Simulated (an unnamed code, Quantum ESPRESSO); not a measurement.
# CdPb in the L10 ordering: electron–phonon coupling with Quantum ESPRESSO

Wanted: phonons, linewidths and couplings of CdPb in the L10 ordering from a second program. The first relaxation steps of the session are not shown, so no cell shown is the starting entry, unless a step says so.

Method: DFT PBEsol, scalar-relativistic, plane waves, PAW, in the first sound run; inputs show where later runs differ, in the unnamed code and Quantum ESPRESSO 7.5.

The structure was built from a prototype and need not be the compound's stable phase.

**1. The cell after earlier relaxation steps**

It takes space group P4/mmm (No. 123, tetragonal). Conventional cell: a = 3.376 Å, b = 3.376 Å, c = 4.545 Å, α = 90.00°, β = 90.00°, γ = 90.00°. Nearest to Cd lie 8 Pb at 3.30 Å and 4 Cd at 3.38 Å. Pb has 8 Cd at 3.30 Å and 4 Pb at 3.38 Å nearest. Farther neighbours are not listed.

**2. Tight relaxation**

Residual forces and stress shift phonon frequencies, so the cell is relaxed again, with tight thresholds and the mesh and smearing of this input. Earlier relaxation steps are not shown.

Contents of input.yaml:

```yaml
crystal:
  lattice:
    - [3.37608483, 0.0, 0.0]
    - [0.0, 3.37608483, 0.0]
    - [0.0, 0.0, 4.5446357298]
  atoms:
    - { symbol: Cd, position: [0.0, 0.0, 0.0] }
    - { symbol: Pb, position: [0.5, 0.5, 0.5] }
kpoints:
  mp_grid: { grid: [10, 10, 6] }
hamiltonian:
  xc: pbesol
scf:
  occupations: { method: methfessel_paxton, width: 0.2 }
output:
  forces: true
  stress: true
  eigenvalues: true
relax:
  adjacent_minimum: "off"
  f_tol: 0.001
  max_steps: 60
  cell: { stress_tol: 0.01 }
```

Command:

```
$ dft run input.yaml --threads 4 --pin off --max-ram 8192MiB --backend cpu --events-out ev --progress --plain --runs-dir out
```

Numbers of over 12 decimals in the logs are rounded to 6 here.

Output:

```text
[the first part of the log is left out]
  E_xc         = -394.844946
  E_vxc        = -354.288592  (∫ρ·V_xc dr)
  E_paw        = -14268.989238  (= ΣΔE_a)
  E_vpaw       = -874.456742  (= ΣTr[D̂ρ^β])
  E_aug_tail   = 0.000061  (compensation charges beyond the density's cutoff)
  E_ewald      = -4127.379675
  E_core_change = 0.404076  (= ΣΔE_core)
  E_smearing   = 0.004460  (= −TS)
  E_closure    = 0.000000  (closes the sum)
  Σ components = -19938.870041   (vs F -19938.870041, Δ=0.00e0)
--- Forces (eV/Å), atoms counted from 1 ---
  atom   1  Cd    -0.00000000    -0.00000000     0.00000000
  atom   2  Pb     0.00000000     0.00000000     0.00000000
  max |Σ_I F_I| component: 3.75e-29 eV/Å
--- Stress (GPa, compression-positive) ---
        0.003314       0.000000       0.000000
        0.000000       0.003314       0.000000
        0.000000       0.000000       0.002155
  P = ⅓ Tr σ = 0.0029 GPa (0.029 kbar)
--- Band table (eV; the first three rows and the last of 84) ---
  k-point 0: bands = ["-90.3497", "-51.4414", "-51.4248", "-51.4248", "-4.8624", "-4.6884", "-4.5148", "-4.5148", "-4.4630", "1.1767", "3.3159", "3.4731", "3.7822", "3.7822", "3.9045", "10.3131", "10.6495", "15.6560", "15.6560", "19.3274", "20.3708"]
  k-point 1: bands = ["-90.3497", "-51.4414", "-51.4248", "-51.4248", "-4.8617", "-4.6821", "-4.5150", "-4.5150", "-4.4627", "1.3350", "3.3141", "3.4753", "3.7689", "3.7689", "3.9035", "8.1760", "13.1878", "15.9187", "15.9187", "19.4620", "20.4582"]
  k-point 2: bands = ["-90.3497", "-51.4414", "-51.4248", "-51.4248", "-4.8602", "-4.6694", "-4.5152", "-4.5152", "-4.4621", "1.7254", "3.3106", "3.4789", "3.7424", "3.7424", "3.9014", "6.4731", "16.0602", "16.6108", "16.6108", "19.7748", "20.7053"]
  k-point 83: bands = ["-90.3493", "-51.4405", "-51.4308", "-51.4308", "-4.7313", "-4.6412", "-4.6412", "-4.4559", "-4.3191", "3.3248", "3.4180", "3.4180", "3.8291", "4.1076", "6.1268", "11.3579", "11.3579", "12.9198", "13.4415", "13.4788", "13.4788"]
--- Relaxed structure (2 steps of the walk, 2 accepted, 1 SCFs on fresh bases) ---
  F+E_penalty+E_count = -19938.87004068 eV   max|allowed force component| = 1.913e-29 eV/Å   (the final SCF, on the basis selected at the relaxed cell)
  cell:  # Å, volume = 51.7829 Å³
    - [3.375800, 0, 0.0]
    - [0, 3.375800, 0.0]
    - [0.0, 0.0, 4.543942]
  atoms:
    - { symbol: Cd, position: [0.0, 0.0, 0.0] }
    - { symbol: Pb, position: [0.5, 0.5, 0.500000] }
```

Wall time 3.2 s (4 threads of Arm Neoverse V2, shared host); peak memory 0.41 GiB; 11 s of CPU time.

Little changed from the start: no atom moved by 0.005 Å and no cell edge by 0.1 %.

Numbers from this step:

| Property | Result |
| --- | --- |
| pressure | 0.002928 GPa |
| volume per atom | 25.89 Å³ |
| metallic on mesh | yes |
| gap on the k-mesh | 0 eV |

The largest force is now zero by symmetry and the largest stress component 0.0033 GPa.

**3. Ground state with pw.x**

ph.x needs a tightly converged ground state on the same k mesh; the cell is that of the step before.

This step: DFT PBEsol, scalar-relativistic, plane waves, GBRV ultrasoft pseudopotentials (Quantum ESPRESSO 7.5).

Contents of pw.in:

```
&control
   calculation = 'scf'
   prefix = 'x'
   outdir = './tmp'
   pseudo_dir = './pseudo'
   tprnfor = .true.
   tstress = .true.
/
&system
   ibrav = 6
   celldm(1) = 6.3793367
   celldm(3) = 1.34603421
   nat = 2
   ntyp = 2
   ecutwfc = 45.0
   ecutrho = 360.0
   occupations = 'smearing'
   smearing = 'mv'
   degauss = 0.01469973
   nbnd = 23
/
&electrons
   conv_thr = 1.0d-11
   mixing_beta = 0.5
/
ATOMIC_SPECIES
 Cd    112.4140  Cd.upf
 Pb    207.2000  Pb.upf
ATOMIC_POSITIONS crystal
 Cd     0.000000000   0.000000000   0.000000000
 Pb     0.500000000   0.500000000   0.500000000
K_POINTS automatic
 6 6 4 0 0 0
```

Command:

```
$ OMP_NUM_THREADS=1 mpirun -n 4 pw.x -nk 4 -in pw.in > pw.x.log
```

Output:

```text
Program PWSCF v.7.5

     This program is part of the open-source Quantum ESPRESSO suite
     for quantum simulation of materials; please cite
         "P. Giannozzi et al., J. Phys.:Condens. Matter 21 395502 (2009);
         "P. Giannozzi et al., J. Phys.:Condens. Matter 29 465901 (2017);
         "P. Giannozzi et al., J. Chem. Phys. 152 154105 (2020);
     in publications or presentations arising from this work. More details at

     G-vector sticks info
     --------------------
     sticks:   dense  smooth     PW     G-vecs:    dense   smooth      PW
     Sum        1177     593    177                40347    14317    2477

     Using Slab Decomposition

     bravais-lattice index     =            6
     lattice parameter (alat)  =       6.3793  a.u.
     unit-cell volume          =     349.4481 (a.u.)^3
     number of atoms/cell      =            2
     number of atomic types    =            2
     number of electrons       =        26.00
     number of Kohn-Sham states=           23
     kinetic-energy cutoff     =      45.0000  Ry
     charge density cutoff     =     360.0000  Ry
     scf convergence threshold =      1.0E-11
     mixing beta               =       0.5000
     number of iterations used =            8  plain     mixing
     Exchange-correlation= SLA  PW   PSX  PSC
                           (   1   4  10   8   0   0   0)

     celldm(1)=   6.379337  celldm(2)=   0.000000  celldm(3)=   1.346034
     celldm(4)=   0.000000  celldm(5)=   0.000000  celldm(6)=   0.000000

     crystal axes: (cart. coord. in units of alat)
               a(1) = (   1.000000   0.000000   0.000000 )
               a(2) = (   0.000000   1.000000   0.000000 )
               a(3) = (   0.000000   0.000000   1.346034 )

     reciprocal axes: (cart. coord. in units 2 pi/alat)
               b(1) = (  1.000000  0.000000  0.000000 )
               b(2) = (  0.000000  1.000000  0.000000 )
               b(3) = (  0.000000  0.000000  0.742923 )

     PseudoPot. # 1 for Cd read from file:
     ./pseudo/Cd.upf
     Pseudo is Ultrasoft + core correction, Zval = 12.0
     Using radial grid of  889 points,  6 beta functions with:
                l(1) =   0
                l(2) =   0
                l(3) =   1
                l(4) =   1
                l(5) =   2
                l(6) =   2
     Q(r) pseudized with  6 coefficients,  rinner =    1.000   1.000   1.000
                                                       1.000   1.000

     PseudoPot. # 2 for Pb read from file:
     ./pseudo/Pb.upf
     Pseudo is Ultrasoft + core correction, Zval = 14.0
     Using radial grid of  899 points,  6 beta functions with:
                l(1) =   0
                l(2) =   0
                l(3) =   1
                l(4) =   1
                l(5) =   2
                l(6) =   2
     Q(r) pseudized with  6 coefficients,  rinner =    1.000   1.000   1.000
                                                       1.000   1.000

     atomic species   valence    mass     pseudopotential
     Cd               12.00   112.41400     Cd( 1.00)
     Pb               14.00   207.20000     Pb( 1.00)

     16 Sym. Ops., with inversion, found

   Cartesian axes

     site n.     atom                  positions (alat units)
         1        Cd     tau(   1) = (   0.0000000   0.0000000   0.0000000  )
         2        Pb     tau(   2) = (   0.5000000   0.5000000   0.6730171  )

     number of k points=    30  Marzari-Vanderbilt smearing, width (Ry)=  0.0147
                       cart. coord. in units 2pi/alat
        k(    1) = (   0.0000000   0.0000000   0.0000000), wk =   0.0138889
        k(    2) = (   0.0000000   0.0000000   0.1857308), wk =   0.0277778
        k(    3) = (   0.0000000   0.0000000  -0.3714616), wk =   0.0138889
        k(    4) = (   0.0000000   0.1666667   0.0000000), wk =   0.0555556
        k(    5) = (   0.0000000   0.1666667   0.1857308), wk =   0.1111111
        k(    6) = (   0.0000000   0.1666667  -0.3714616), wk =   0.0555556
        k(    7) = (   0.0000000   0.3333333   0.0000000), wk =   0.0555556
        k(    8) = (   0.0000000   0.3333333   0.1857308), wk =   0.1111111
        k(    9) = (   0.0000000   0.3333333  -0.3714616), wk =   0.0555556
        k(   10) = (   0.0000000  -0.5000000   0.0000000), wk =   0.0277778
        k(   11) = (   0.0000000  -0.5000000   0.1857308), wk =   0.0555556
        k(   12) = (   0.0000000  -0.5000000  -0.3714616), wk =   0.0277778
        k(   13) = (   0.1666667   0.1666667   0.0000000), wk =   0.0555556
        k(   14) = (   0.1666667   0.1666667   0.1857308), wk =   0.1111111
        k(   15) = (   0.1666667   0.1666667  -0.3714616), wk =   0.0555556
        k(   16) = (   0.1666667   0.3333333   0.0000000), wk =   0.1111111
[...]
k(   23) = (   0.3333333   0.3333333   0.1857308), wk =   0.1111111
        k(   24) = (   0.3333333   0.3333333  -0.3714616), wk =   0.0555556
        k(   25) = (   0.3333333  -0.5000000   0.0000000), wk =   0.0555556
        k(   26) = (   0.3333333  -0.5000000   0.1857308), wk =   0.1111111
        k(   27) = (   0.3333333  -0.5000000  -0.3714616), wk =   0.0555556
        k(   28) = (  -0.5000000  -0.5000000   0.0000000), wk =   0.0138889
        k(   29) = (  -0.5000000  -0.5000000   0.1857308), wk =   0.0277778
        k(   30) = (  -0.5000000  -0.5000000  -0.3714616), wk =   0.0138889

     Dense  grid:    40347 G-vectors     FFT dimensions: (  40,  40,  54)

     Smooth grid:    14317 G-vectors     FFT dimensions: (  27,  27,  40)

     Initial potential from superposition of free atoms

     starting charge      25.4979, renormalised to      26.0000

     negative rho (up, down):  3.888E-02 0.000E+00
     Starting wfcs are   18 randomized atomic wfcs +    5 random wfcs

     Self-consistent Calculation

     iteration #  1     ecut=    45.00 Ry     beta= 0.50
     Davidson diagonalization with overlap
     ethr =  1.00E-02,  avg # of iterations =  5.3

     Threshold (ethr) on eigenvalues was too large:
     Diagonalizing with lowered threshold

     Davidson diagonalization with overlap
     ethr =  3.77E-04,  avg # of iterations =  1.8

     negative rho (up, down):  3.794E-02 0.000E+00

     total energy              =    -278.34266451 Ry
     estimated scf accuracy    <       0.09886136 Ry

     iteration #  2     ecut=    45.00 Ry     beta= 0.50
     Davidson diagonalization with overlap
     ethr =  3.80E-04,  avg # of iterations =  2.4

     negative rho (up, down):  3.844E-02 0.000E+00

     total energy              =    -278.36539768 Ry
[...]
Davidson diagonalization with overlap
     ethr =  1.64E-10,  avg # of iterations =  4.7

     negative rho (up, down):  3.915E-02 0.000E+00

     total energy              =    -278.36608604 Ry
     estimated scf accuracy    <          2.9E-09 Ry

     iteration #  8     ecut=    45.00 Ry     beta= 0.50
     Davidson diagonalization with overlap
     ethr =  1.11E-11,  avg # of iterations =  4.0

     negative rho (up, down):  3.915E-02 0.000E+00

     total energy              =    -278.36608604 Ry
     estimated scf accuracy    <          5.3E-11 Ry

     iteration #  9     ecut=    45.00 Ry     beta= 0.50
     Davidson diagonalization with overlap
     ethr =  2.03E-13,  avg # of iterations =  5.1

     negative rho (up, down):  3.915E-02 0.000E+00

     End of self-consistent calculation

          k = 0.0000 0.0000 0.0000 (  1811 PWs)   bands (ev):

    -5.9276  -5.7786  -5.6005  -5.6005  -5.5314   0.1040   2.2894   2.4583
     2.7699   2.7699   2.8803   9.2378   9.5750  14.5959  14.5959  18.2881
    19.0782  19.3686  22.0902  22.4583  22.4583  22.5539  26.4166

          k = 0.0000 0.0000 0.1857 (  1774 PWs)   bands (ev):

    -5.9262  -5.7659  -5.6009  -5.6009  -5.5308   0.4408   2.2858   2.4619
     2.7430   2.7430   2.8782   6.1579  13.5505  15.1731  15.1731  18.5758
    19.0906  19.5569  20.4810  20.4810  20.6084  21.6652  25.8202

          k = 0.0000 0.0000-0.3715 (  1778 PWs)   bands (ev):

    -5.9248  -5.7532  -5.6013  -5.6013  -5.5302   0.9074   2.2823   2.4634
     2.7165   2.7165   2.8761   4.7000  16.1173  16.1173  17.0318  18.0749
    18.7189  18.7189  19.0798  19.8975  20.8571  20.9546  21.1555

          k = 0.0000 0.1667 0.0000 (  1789 PWs)   bands (ev):

    -5.8769  -5.7392  -5.6349  -5.5962  -5.5592   0.4682   2.3488   2.5287
     2.6707   2.7706   2.8277   9.4045   9.7918  12.4212  15.0869  18.9173
    19.1191  19.7304  19.9184  22.0993  22.7371  22.9135  25.3528

          k = 0.0000 0.1667 0.1857 (  1778 PWs)   bands (ev):

    -5.8753  -5.7270  -5.6382  -5.5976  -5.5592   0.7585   2.3480   2.5375
     2.7051   2.7503   2.8312   6.5828  11.7093  14.7374  15.6138  16.7504
    19.0319  19.2854  20.7919  21.3240  22.3543  23.2813  25.7256

          k = 0.0000 0.1667-0.3715 (  1774 PWs)   bands (ev):

    -5.8738  -5.7147  -5.6415  -5.5989  -5.5592   1.1149   2.3473   2.5495
     2.7324   2.8323   2.8347   5.1026  12.6513  14.9606  16.4587  18.5001
    19.0975  19.1287  19.2267  21.0061  21.2396  22.8939  24.1853

          k = 0.0000 0.3333 0.0000 (  1782 PWs)   bands (ev):

    -5.8288  -5.7027  -5.6143  -5.6087  -5.5876   1.4982   2.4019   2.4912
     2.7256   2.7259   2.7720   7.6304  11.2937  11.8347  16.2205  16.4194
    16.7432  19.0530  19.6838  21.8322  22.8051  24.2866  25.6591

          k = 0.0000 0.3333 0.1857 (  1778 PWs)   bands (ev):

    -5.8254  -5.7113  -5.6154  -5.5989  -5.5908   1.5097   2.4082   2.6640
     2.7336   2.7704   2.9304   7.5328   8.8034  13.1595  15.7950  16.7752
    19.0557  19.8763  20.2783  21.1205  22.2747  24.0401  24.7346

          k = 0.0000 0.3333-0.3715 (  1782 PWs)   bands (ev):

[...]
19.5205  19.7918  20.1815  21.7244  21.7488  24.1919  25.1018

          k = 0.0000-0.5000 0.0000 (  1778 PWs)   bands (ev):

[...]
17.6518  19.0580  20.2714  20.8010  20.9976  25.8602  27.2800

          k = 0.0000-0.5000 0.1857 (  1766 PWs)   bands (ev):

[...]
18.2294  19.0614  20.5712  21.0734  21.1280  24.1035  25.2797

          k = 0.0000-0.5000-0.3715 (  1776 PWs)   bands (ev):

[...]
20.1269  20.2168  20.9885  22.0863  22.3467  22.8480  24.0646

          k = 0.1667 0.1667 0.0000 (  1779 PWs)   bands (ev):

[...]
19.4742  19.7825  20.0205  21.4927  22.0259  22.5485  22.5756

          k = 0.1667 0.1667 0.1857 (  1774 PWs)   bands (ev):

[...]
17.5509  19.0619  21.5359  22.5241  22.8086  23.9624  24.0097

          k = 0.1667 0.1667-0.3715 (  1784 PWs)   bands (ev):

[...]
19.0547  20.3188  20.3350  22.2224  23.2973  23.3209  24.5252

          k = 0.1667 0.3333 0.0000 (  1782 PWs)   bands (ev):

[...]
16.9253  18.6196  19.0651  21.9425  22.1047  23.0473  26.0059

          k = 0.1667 0.3333 0.1857 (  1781 PWs)   bands (ev):

[...]
k = 0.1667 0.3333-0.3715 (  1786 PWs)   bands (ev):

[...]
k = 0.1667-0.5000 0.0000 (  1770 PWs)   bands (ev):

[...]
k = 0.1667-0.5000 0.1857 (  1782 PWs)   bands (ev):

[...]
k = 0.1667-0.5000-0.3715 (  1776 PWs)   bands (ev):

[...]
k = 0.3333 0.3333 0.0000 (  1784 PWs)   bands (ev):

[...]
k = 0.3333 0.3333 0.1857 (  1786 PWs)   bands (ev):

[...]
16.0330  17.2157  19.0609  20.6144  22.6650  22.9839  27.2014

          k = 0.3333 0.3333-0.3715 (  1790 PWs)   bands (ev):

[...]
16.5707  17.6464  19.0612  22.7067  23.2015  26.9205  27.3803

          k = 0.3333-0.5000 0.0000 (  1776 PWs)   bands (ev):

[...]
15.6981  15.9015  19.0567  20.4003  21.1170  21.4107  21.4278

          k = 0.3333-0.5000 0.1857 (  1784 PWs)   bands (ev):

[...]
15.9683  16.8327  19.0567  20.3419  21.0934  24.3408  25.1716

          k = 0.3333-0.5000-0.3715 (  1796 PWs)   bands (ev):

    -5.7605  -5.7344  -5.6933  -5.5825  -5.4514   2.2089   2.3854   2.4857
     2.7788   2.9780   4.6702   9.1584  10.1677  10.2357  11.8168  14.9305
    14.9529  15.1494  19.0612  23.5507  24.3092  25.8807  26.6544

          k =-0.5000-0.5000 0.0000 (  1804 PWs)   bands (ev):

    -5.8068  -5.7255  -5.7255  -5.5802  -5.3873   2.0925   2.5744   2.5744
     2.7606   3.0854   5.2570   8.5974   8.5974  10.9112  14.2400  15.9869
    15.9869  16.6663  18.7871  19.1204  20.1139  20.1139  20.1289

          k =-0.5000-0.5000 0.1857 (  1796 PWs)   bands (ev):

    -5.8024  -5.7260  -5.7260  -5.5649  -5.3873   2.1881   2.4856   2.4856
     2.7909   3.0856   5.1527   9.2425   9.2425  11.2267  13.1116  14.1606
    14.1606  14.7529  19.0581  21.3640  22.5007  22.5007  23.0461

          k =-0.5000-0.5000-0.3715 (  1816 PWs)   bands (ev):

    -5.7981  -5.7265  -5.7265  -5.5496  -5.3872   2.2944   2.4027   2.4027
     2.8216   3.0858   5.0347  10.3273  10.3273  11.8591  12.3814  12.3953
    12.3953  13.2201  19.0608  25.1670  26.3413  26.3413  26.9141

     the Fermi energy is    11.4878 ev

!    total energy              =    -278.36608604 Ry
     estimated scf accuracy    <          8.4E-12 Ry
     smearing contrib. (-TS)   =       0.00012477 Ry
     internal energy E=F+TS    =    -278.36621081 Ry

     The total energy is F=E-TS. E is the sum of the following terms:
     one-electron contribution =     -48.19868838 Ry
     hartree contribution      =      47.07619823 Ry
     xc contribution           =    -102.09646063 Ry
     ewald contribution        =    -175.14726003 Ry

     convergence has been achieved in   9 iterations

     negative rho (up, down):  3.915E-02 0.000E+00

     Forces acting on atoms (cartesian axes, Ry/au):

     atom    1 type  1   force =     0.00000000    0.00000000    0.00000000
     atom    2 type  2   force =     0.00000000    0.00000000    0.00000000

     Total force =     0.000000     Total SCF correction =     0.000000

     Computing stress (Cartesian axis) and pressure

     negative rho (up, down):  3.915E-02 0.000E+00
          total   stress  (Ry/bohr**3)                   (kbar)     P=       -0.59
  -0.00003930   0.00000000   0.00000000           -5.78        0.00        0.00
   0.00000000  -0.00003930   0.00000000            0.00       -5.78        0.00
   0.00000000   0.00000000   0.00006654            0.00        0.00        9.79

     Writing all to output data dir ./tmp/x.save/ :
     XML data file, charge density, pseudopotentials, collected wavefunctions

   JOB DONE.
```

This step gave:

```yaml
pressure: -0.05900 GPa
```

With these potentials, mesh and smearing the cell is at -0.059 GPa.

(Part 1 of 4 ends here.)

[Logs are printed without paths, hosts, clocks, repeated set-up lines and the standing remarks that a program may print on its own settings, such as how far it seeks lower states.]

[Hosts, paths, dates, database ids (printed as entryN), source tags and the programs' standing remarks are cut or masked in the printed files.]
